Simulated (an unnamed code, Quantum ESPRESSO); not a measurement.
# Screening and band shifts of honeycomb GaN, 1 layer, part 3 of 6

Wanted: polarisability and gap of honeycomb GaN, 1 layer against a perpendicular field.

Quantum ESPRESSO 7.5; plane-wave DFT, PBE, GBRV ultrasoft pseudopotentials; geometry and cross-check by the unnamed code with PAW datasets.

So far. Step 3 (SCF with pw.x: no field): The run needed 12 iterations to bring the estimated error under 1e-09 Ry. Step 4 (Potential by pp.x): The vacuum is flat to 0.1 meV/Å, so its level is well defined. Inside the slab the curve depends on the local part of the pseudopotentials; only the vacuum level has a meaning of its own.

## (5) Bands along a path: no field

The density is frozen and the levels are solved along a path.

The input, f0.bands.in:

```
&control
  prefix = 'f0.bands'
  outdir = './out'
  pseudo_dir = './pseudo'
  calculation = 'bands'
  tefield = .true.
  dipfield = .true.
/
&system
  ibrav = 0
  nat = 2
  ntyp = 2
  ecutwfc = 40
  ecutrho = 200
  occupations = 'smearing'
  smearing = 'fd'
  degauss = 0.004
  edir = 3
  emaxpos = 0.97
  eopreg = 0.04
  eamp = 0.0
  nbnd = 18
/
&electrons
  conv_thr = 1e-07
  mixing_beta = 0.4
  electron_maxstep = 120
  mixing_mode = 'local-TF'
/
ATOMIC_SPECIES
  N   14.0070  n_pbe_v1.2.uspp.F.UPF
  Ga  69.7230  ga_pbe_v1.4.uspp.F.UPF
CELL_PARAMETERS angstrom
  3.21113844543304 0.00000000000000 0.00000000000000
  -1.60556922271652 2.78092746881388 0.00000000000000
  0.00000000000000 0.00000000000000 17.00000000000000
ATOMIC_POSITIONS crystal
  N   0.666666666667 0.333333333333 0.500000039438
  Ga  0.333333333333 0.666666666667 0.499999960562
K_POINTS crystal_b
4
  0.0000000000 0.0000000000 0.0000000000 14
  0.5000000000 0.0000000000 0.0000000000 14
  0.3333333333 0.3333333333 0.0000000000 14
  0.0000000000 0.0000000000 0.0000000000 1
```

Command:

```bash
$ cp -r out/f0.save out/f0.bands.save
$ cp out/f0.xml out/f0.bands.xml
$ OMP_NUM_THREADS=1 mpirun -n 2 pw.x -nk 2 -in f0.bands.in > f0.bands.out
```

The log of the run:

```text
[banner, memory and clock lines left out]
Program PWSCF v.7.5 starts

          URL

     Presently no symmetry can be used with electric field

     Atomic positions and unit cell read from directory:
     ./out/f0.bands.save/

     G-vector sticks info

     bravais-lattice index     =            0
     lattice parameter (alat)  =       6.0682  a.u.
     unit-cell volume          =    1024.4581 (a.u.)^3
     number of atoms/cell      =            2
     number of atomic types    =            2
     number of electrons       =        24.00
     number of Kohn-Sham states=           18
     kinetic-energy cutoff     =      40.0000  Ry
     charge density cutoff     =     200.0000  Ry
     Exchange-correlation=  SLA  PW   PBX  PBC
                           (   1   4   3   4   0   0   0)

     celldm(1)=   6.068172  celldm(2)=   0.000000  celldm(3)=   0.000000
     celldm(4)=   0.000000  celldm(5)=   0.000000  celldm(6)=   0.000000

     crystal axes: (cart. coord. in units of alat)
               a(1) = (   1.000000   0.000000   0.000000 )
               a(2) = (  -0.500000   0.866025   0.000000 )
               a(3) = (   0.000000   0.000000   5.294073 )

     reciprocal axes: (cart. coord. in units 2 pi/alat)
               b(1) = (  1.000000  0.577350 -0.000000 )
               b(2) = (  0.000000  1.154701  0.000000 )
               b(3) = (  0.000000 -0.000000  0.188890 )

     PseudoPot. # 1 for N  read from file:
     ./pseudo/n_pbe_v1.2.uspp.F.UPF
     Pseudo is Ultrasoft + core correction, Zval =  5.0
     Generated by new atomic code, or converted to UPF format
     Using radial grid of  729 points,  4 beta functions with:
                l(1) =   0
                l(2) =   0
                l(3) =   1
                l(4) =   1
     Q(r) pseudized with  8 coefficients,  rinner =    0.900   0.900   0.900

     PseudoPot. # 2 for Ga read from file:
     ./pseudo/ga_pbe_v1.4.uspp.F.UPF
     Pseudo is Ultrasoft + core correction, Zval = 19.0
     Generated by new atomic code, or converted to UPF format
     Using radial grid of  871 points,  6 beta functions with:
                l(1) =   0
                l(2) =   0
                l(3) =   1
                l(4) =   1
                l(5) =   2
                l(6) =   2
     Q(r) pseudized with  8 coefficients,  rinner =    1.250   1.250   1.250
                                                       1.250   1.250

     atomic species   valence    mass     pseudopotential
     N                 5.00    14.00700     N ( 1.00)
     Ga               19.00    69.72300     Ga( 1.00)

     No symmetry found

   Cartesian axes

     site n.     atom                  positions (alat units)
         1        N      tau(   1) = (   0.5000000   0.2886751   2.6470365  )
         2        Ga     tau(   2) = (  -0.0000000   0.5773503   2.6470361  )

     number of k points=    43  Fermi-Dirac smearing, width (Ry)=  0.0040
                       cart. coord. in units 2pi/alat
        k(    1) = (   0.0000000   0.0000000   0.0000000), wk =   0.0465116
        k(    2) = (   0.0357143   0.0206197   0.0000000), wk =   0.0465116
        k(    3) = (   0.0714286   0.0412393   0.0000000), wk =   0.0465116
        k(    4) = (   0.1071429   0.0618590   0.0000000), wk =   0.0465116
        k(    5) = (   0.1428571   0.0824786   0.0000000), wk =   0.0465116
        k(    6) = (   0.1785714   0.1030983   0.0000000), wk =   0.0465116
        k(    7) = (   0.2142857   0.1237179   0.0000000), wk =   0.0465116
        k(    8) = (   0.2500000   0.1443376   0.0000000), wk =   0.0465116
        k(    9) = (   0.2857143   0.1649572   0.0000000), wk =   0.0465116
        k(   10) = (   0.3214286   0.1855769   0.0000000), wk =   0.0465116
        k(   11) = (   0.3571429   0.2061965   0.0000000), wk =   0.0465116
        k(   12) = (   0.3928571   0.2268162   0.0000000), wk =   0.0465116
        k(   13) = (   0.4285714   0.2474358   0.0000000), wk =   0.0465116
        k(   14) = (   0.4642857   0.2680555   0.0000000), wk =   0.0465116
        k(   15) = (   0.5000000   0.2886751   0.0000000), wk =   0.0465116
        k(   16) = (   0.4880952   0.3092948   0.0000000), wk =   0.0465116
        k(   17) = (   0.4761905   0.3299144   0.0000000), wk =   0.0465116
        k(   18) = (   0.4642857   0.3505341   0.0000000), wk =   0.0465116
        k(   19) = (   0.4523810   0.3711537   0.0000000), wk =   0.0465116
        k(   20) = (   0.4404762   0.3917734   0.0000000), wk =   0.0465116
        k(   21) = (   0.4285714   0.4123930   0.0000000), wk =   0.0465116
        k(   22) = (   0.4166667   0.4330127   0.0000000), wk =   0.0465116
        k(   23) = (   0.4047619   0.4536324   0.0000000), wk =   0.0465116
        k(   24) = (   0.3928571   0.4742520   0.0000000), wk =   0.0465116
        k(   25) = (   0.3809524   0.4948717   0.0000000), wk =   0.0465116
        k(   26) = (   0.3690476   0.5154913   0.0000000), wk =   0.0465116
        k(   27) = (   0.3571429   0.5361110   0.0000000), wk =   0.0465116
        k(   28) = (   0.3452381   0.5567306   0.0000000), wk =   0.0465116
        k(   29) = (   0.3333333   0.5773503   0.0000000), wk =   0.0465116
        k(   30) = (   0.3095238   0.5361110   0.0000000), wk =   0.0465116
        k(   31) = (   0.2857143   0.4948717   0.0000000), wk =   0.0465116
        k(   32) = (   0.2619048   0.4536324   0.0000000), wk =   0.0465116
        k(   33) = (   0.2380952   0.4123930   0.0000000), wk =   0.0465116
        k(   34) = (   0.2142857   0.3711537   0.0000000), wk =   0.0465116
        k(   35) = (   0.1904762   0.3299144   0.0000000), wk =   0.0465116
        k(   36) = (   0.1666667   0.2886751   0.0000000), wk =   0.0465116
        k(   37) = (   0.1428571   0.2474358   0.0000000), wk =   0.0465116
        k(   38) = (   0.1190476   0.2061965   0.0000000), wk =   0.0465116
        k(   39) = (   0.0952381   0.1649572   0.0000000), wk =   0.0465116
        k(   40) = (   0.0714286   0.1237179   0.0000000), wk =   0.0465116
        k(   41) = (   0.0476190   0.0824786   0.0000000), wk =   0.0465116
        k(   42) = (   0.0238095   0.0412393   0.0000000), wk =   0.0465116
        k(   43) = (   0.0000000   0.0000000   0.0000000), wk =   0.0465116

     Dense  grid:    49051 G-vectors     FFT dimensions: (  27,  27, 150)

     Smooth grid:    34929 G-vectors     FFT dimensions: (  25,  25, 135)

     The potential is recalculated from file :
     ./out/f0.bands.save/charge-density

     negative rho (up, down):  3.602E-04 0.000E+00

     Adding external electric field

     Computed dipole along edir(3) :
        Dipole               -0.0000 Ry au,         -0.0000 Debye
[...]
4.3869   5.9274

          k = 0.3214 0.1856 0.0000 (  4370 PWs)   bands (ev):

   -95.7140 -95.5143 -95.5136 -17.6611 -16.1918 -16.0658 -16.0609 -15.9856
   -14.7060  -7.5171  -4.5475  -4.0775   1.8149   2.4029   3.9492   4.5892
     4.6439   6.0815

          k = 0.3571 0.2062 0.0000 (  4380 PWs)   bands (ev):

   -95.7139 -95.5145 -95.5137 -17.6144 -16.1683 -16.0721 -16.0356 -15.9873
   -14.5614  -7.9956  -4.7012  -3.8308   2.0246   2.2907   4.2732   4.9363
     4.9634   6.3232

          k = 0.3929 0.2268 0.0000 (  4384 PWs)   bands (ev):

   -95.7140 -95.5146 -95.5137 -17.5795 -16.1474 -16.0814 -16.0100 -15.9888
   -14.4180  -8.4049  -4.8268  -3.6051   2.1448   2.1750   4.5903   5.3341
     5.3721   6.5908

          k = 0.4286 0.2474 0.0000 (  4384 PWs)   bands (ev):

   -95.7140 -95.5147 -95.5137 -17.5556 -16.1312 -16.0883 -15.9907 -15.9899
   -14.2929  -8.7228  -4.9196  -3.4204   2.0020   2.2686   4.9134   5.7551
     5.8460   6.7981

          k = 0.4643 0.2681 0.0000 (  4400 PWs)   bands (ev):

   -95.7140 -95.5148 -95.5138 -17.5418 -16.1209 -16.0926 -15.9906 -15.9785
   -14.2062  -8.9262  -4.9766  -3.2979   1.8983   2.3170   5.2046   6.1344
     6.3097   6.8929

          k = 0.5000 0.2887 0.0000 (  4400 PWs)   bands (ev):

   -95.7140 -95.5148 -95.5137 -17.5373 -16.1174 -16.0940 -15.9908 -15.9744
   -14.1750  -8.9964  -4.9958  -3.2547   1.8604   2.3317   5.3373   6.3103
     6.5066   7.0438

          k = 0.4881 0.3093 0.0000 (  4404 PWs)   bands (ev):

   -95.7140 -95.5149 -95.5137 -17.5362 -16.1184 -16.0939 -15.9912 -15.9744
   -14.1712  -8.9920  -5.0243  -3.2513   1.8641   2.3637   5.3423   6.3125
     6.5161   7.0514

          k = 0.4762 0.3299 0.0000 (  4398 PWs)   bands (ev):

   -95.7140 -95.5148 -95.5137 -17.5331 -16.1212 -16.0933 -15.9923 -15.9744
   -14.1597  -8.9787  -5.1075  -3.2413   1.8748   2.4574   5.3574   6.3185
     6.5445   7.0742

          k = 0.4643 0.3505 0.0000 (  4394 PWs)   bands (ev):

   -95.7140 -95.5148 -95.5137 -17.5279 -16.1257 -16.0925 -15.9941 -15.9745
   -14.1410  -8.9566  -5.2395  -3.2249   1.8924   2.6056   5.3828   6.3269
     6.5915   7.1123

          k = 0.4524 0.3712 0.0000 (  4370 PWs)   bands (ev):

   -95.7140 -95.5147 -95.5136 -17.5211 -16.1313 -16.0913 -15.9964 -15.9746
   -14.1158  -8.9260  -5.4116  -3.2025   1.9160   2.7982   5.4190   6.3349
     6.6568   7.1656

          k = 0.4405 0.3918 0.0000 (  4378 PWs)   bands (ev):

   -95.7139 -95.5147 -95.5137 -17.5129 -16.1375 -16.0898 -15.9994 -15.9750
   -14.0851  -8.8873  -5.6141  -3.1749   1.9448   3.0227   5.4668   6.3385
     6.7396   7.2343

          k = 0.4286 0.4124 0.0000 (  4382 PWs)   bands (ev):

   -95.7139 -95.5147 -95.5138 -17.5039 -16.1439 -16.0881 -16.0028 -15.9755
   -14.0499  -8.8411  -5.8367  -3.1430   1.9774   3.2656   5.5276   6.3325
     6.8385   7.3184

          k = 0.4167 0.4330 0.0000 (  4394 PWs)   bands (ev):

   -95.7139 -95.5147 -95.5140 -17.4943 -16.1498 -16.0862 -16.0064 -15.9763
   -14.0118  -8.7884  -6.0696  -3.1079   2.0123   3.5133   5.6031   6.3116
     6.9509   7.4181

          k = 0.4048 0.4536 0.0000 (  4398 PWs)   bands (ev):

   -95.7140 -95.5147 -95.5140 -17.4848 -16.1550 -16.0842 -16.0102 -15.9772
   -13.9722  -8.7305  -6.3031  -3.0708   2.0475   3.7519   5.6958   6.2722
     7.0726   7.5334

          k = 0.3929 0.4743 0.0000 (  4406 PWs)   bands (ev):

   -95.7139 -95.5147 -95.5141 -17.4757 -16.1591 -16.0823 -16.0140 -15.9782
   -13.9329  -8.6699  -6.5278  -3.0335   2.0810   3.9687   5.8081   6.2149
     7.1959   7.6639

          k = 0.3810 0.4949 0.0000 (  4418 PWs)   bands (ev):

   -95.7139 -95.5147 -95.5143 -17.4676 -16.1620 -16.0805 -16.0175 -15.9792
   -13.8958  -8.6097  -6.7339  -2.9979   2.1105   4.1529   5.9404   6.1459
     7.3068   7.8085

          k = 0.3690 0.5155 0.0000 (  4414 PWs)   bands (ev):

   -95.7139 -95.5147 -95.5143 -17.4608 -16.1637 -16.0789 -16.0206 -15.9802
   -13.8630  -8.5548  -6.9107  -2.9659   2.1342   4.2974   6.0756   6.0888
     7.3815   7.9476

          k = 0.3571 0.5361 0.0000 (  4422 PWs)   bands (ev):

   -95.7140 -95.5146 -95.5144 -17.4557 -16.1645 -16.0777 -16.0229 -15.9810
   -13.8369  -8.5111  -7.0471  -2.9400   2.1508   4.3994   6.0155   6.2415
     7.3931   8.0482

          k = 0.3452 0.5567 0.0000 (  4406 PWs)   bands (ev):

   -95.7139 -95.5145 -95.5144 -17.4525 -16.1647 -16.0770 -16.0244 -15.9815
   -13.8196  -8.4843  -7.1326  -2.9226   2.1598   4.4594   5.9752   6.3713
     7.3482   8.1423

          k = 0.3333 0.5774 0.0000 (  4386 PWs)   bands (ev):

   -95.7139 -95.5144 -95.5143 -17.4514 -16.1646 -16.0767 -16.0248 -15.9816
   -13.8134  -8.4762  -7.1611  -2.9163   2.1624   4.4790   5.9610   6.4275
     7.3144   8.1910

          k = 0.3095 0.5361 0.0000 (  4414 PWs)   bands (ev):

   -95.7139 -95.5146 -95.5144 -17.4559 -16.1657 -16.0773 -16.0231 -15.9811
   -13.8414  -8.4889  -7.0609  -2.9460   2.1584   4.4013   6.0144   6.2206
     7.4121   7.8542

          k = 0.2857 0.4949 0.0000 (  4412 PWs)   bands (ev):

   -95.7139 -95.5146 -95.5143 -17.4700 -16.1703 -16.0779 -16.0186 -15.9810
   -13.9293  -8.4655  -6.8128  -3.0431   2.1660   4.1670   5.8682   6.1188
     6.9092   7.3281

          k = 0.2619 0.4536 0.0000 (  4396 PWs)   bands (ev):

   -95.7139 -95.5146 -95.5141 -17.4940 -16.1795 -16.0768 -16.0127 -15.9841
   -14.0726  -8.3440  -6.4790  -3.2107   2.2072   3.7913   5.5605   6.0281
     6.2320   7.0321

          k = 0.2381 0.4124 0.0000 (  4396 PWs)   bands (ev):

   -95.7139 -95.5145 -95.5140 -17.5288 -16.1927 -16.0732 -16.0063 -15.9941
   -14.2546  -8.1068  -6.0950  -3.4398   2.2847   3.3257   5.2283   5.6107
     5.7023   6.6376

          k = 0.2143 0.3712 0.0000 (  4400 PWs)   bands (ev):

   -95.7141 -95.5144 -95.5139 -17.5754 -16.2086 -16.0666 -16.0136 -16.0000
   -14.4524  -7.7607  -5.6826  -3.7120   2.3798   2.8258   4.7404   5.1284
     5.3970   6.1644

          k = 0.1905 0.3299 0.0000 (  4374 PWs)   bands (ev):

   -95.7140 -95.5142 -95.5137 -17.6347 -16.2254 -16.0570 -16.0433 -15.9941
   -14.6447  -7.3216  -5.2596  -4.0064   2.3263   2.4584   4.2166   4.6957
     5.0792   5.9183

          k = 0.1667 0.2887 0.0000 (  4354 PWs)   bands (ev):

   -95.7139 -95.5140 -95.5136 -17.7064 -16.2417 -16.0815 -16.0450 -15.9888
   -14.8160  -6.8078  -4.8425  -4.3036   1.8434   2.4836   3.7303   4.3440
     4.6711   5.9096

          k = 0.1429 0.2474 0.0000 (  4354 PWs)   bands (ev):

   -95.7139 -95.5139 -95.5135 -17.7881 -16.2559 -16.1247 -16.0312 -15.9842
   -14.9586  -6.2373  -4.5874  -4.4475   1.3823   2.4346   3.2969   4.0766
     4.2530   5.9470

          k = 0.1190 0.2062 0.0000 (  4348 PWs)   bands (ev):

   -95.7139 -95.5138 -95.5134 -17.8750 -16.2671 -16.1680 -16.0168 -15.9804
   -15.0713  -5.6285  -4.8452  -4.0900   0.9416   2.3228   2.9208   3.8674
     3.8753   5.7863

          k = 0.0952 0.1650 0.0000 (  4348 PWs)   bands (ev):

   -95.7139 -95.5136 -95.5134 -17.9603 -16.2749 -16.2073 -16.0028 -15.9774
   -15.1569  -5.0674  -5.0024  -3.7832   0.5164   2.1823   2.6044   3.5315
     3.7166   5.6835

          k = 0.0714 0.1237 0.0000 (  4352 PWs)   bands (ev):

   -95.7140 -95.5135 -95.5133 -18.0364 -16.2795 -16.2397 -15.9904 -15.9751
   -15.2191  -5.2470  -4.3861  -3.5373   0.1037   2.0463   2.3502   3.2566
     3.5894   5.4641

          k = 0.0476 0.0825 0.0000 (  4345 PWs)   bands (ev):

   -95.7139 -95.5134 -95.5133 -18.0963 -16.2818 -16.2636 -15.9806 -15.9735
   -15.2613  -5.3788  -3.8221  -3.3586  -0.2858   1.9374   2.1625   3.0522
     3.4938   5.2812

          k = 0.0238 0.0412 0.0000 (  4333 PWs)   bands (ev):

   -95.7139 -95.5133 -95.5132 -18.1345 -16.2827 -16.2781 -15.9744 -15.9726
   -15.2857  -5.4592  -3.3882  -3.2506  -0.6022   1.8681   2.0467   2.9262
     3.4341   5.1690

          k = 0.0000 0.0000 0.0000 (  4325 PWs)   bands (ev):

   -95.7140 -95.5132 -95.5132 -18.1476 -16.2829 -16.2829 -15.9723 -15.9723
   -15.2938  -5.4862  -3.2145  -3.2145  -0.7345   1.8443   2.0075   2.8836
     3.4138   5.1312

     XML data file, pseudopotentials, collected wavefunctions

[key lines of the parts left out:]
Dipole field         -0.0000 Ry au,
```

Numbers from this step:

```
valence top, on the run's zero       : -2.916 eV
conduction bottom, on the run's zero : -0.7345 eV
```

Band numbers count within the set of bands kept for display. Electronic bands along the path, in eV, zero at the highest filled level of the SCF mesh; v1 is the highest filled band, c1 the lowest empty one:

```
  point     v3     v2     v1    c1    c2    c3    c4
      Γ  -2.57  -0.30  -0.30  2.18  4.76  4.92  5.80
halfway  -3.51  -1.66  -1.26  4.18  5.34  6.20  7.00
      M  -6.08  -2.08  -0.34  4.78  5.25  8.25  9.23
halfway  -5.87  -3.15  -0.19  4.93  6.43  8.52  9.23
      K  -5.56  -4.24   0.00  5.08  7.40  8.88  9.34
halfway  -3.89  -1.93  -1.39  4.76  5.40  6.65  7.26
      Γ  -2.57  -0.30  -0.30  2.18  4.76  4.92  5.80
```

The electronic bands as a text plot (rows in eV, shown from -6.1 to 6.3 only):

```
    6.1 |+++++++ +++             ++            ++     +++  ++++++
    5.6 |+    +++  ++++        ++                +++++++ ++     +
    5.0 |++++++++++    +++++++++++++++++++++++++++++    +++++++++
    4.5 |++         +++      +                      ++++        +
    4.0 |        +++                                    +
    3.5 |       +                                        ++
    3.0 |    +++                                           ++
    2.5 | +++                                                +++
    1.9 |+                                                      +
    1.4 |
    0.9 |
    0.4 |
   -0.1 |**                ********************               ***
   -0.7 | *******       ***                    ****      *******
   -1.2 |    *   *******                           ***  *
   -1.7 |     ** *********                          *****  **
   -2.2 |    ****         ******                   *     ****
   -2.7 |****    **             ***              **     *    ****
   -3.2 |                          **          **     **
   -3.8 |          *                 **     ***     **
   -4.3 |           *                  *****       *
   -4.8 |            **                          **
   -5.3 |              ***               *  *****
   -5.8 |                 *************** **
         Γ                   M           K                      Γ
```

Along this path the valence top lies at K and the conduction bottom at Γ.

[end of part 3 of 6]

[Logs are printed without paths, hosts, clocks, repeated set-up lines and the standing remarks that a program may print on its own settings, such as how far it seeks lower states.]

[Hosts, paths, dates, database ids (printed as entryN), source tags and the programs' standing remarks are cut or masked in the printed files.]

[Maps of the electrostatic potential energy from the unnamed code leave out the sawtooth potential of an applied field or a dipole correction, so their vacuum need not be flat; planar profiles and work functions include it.]
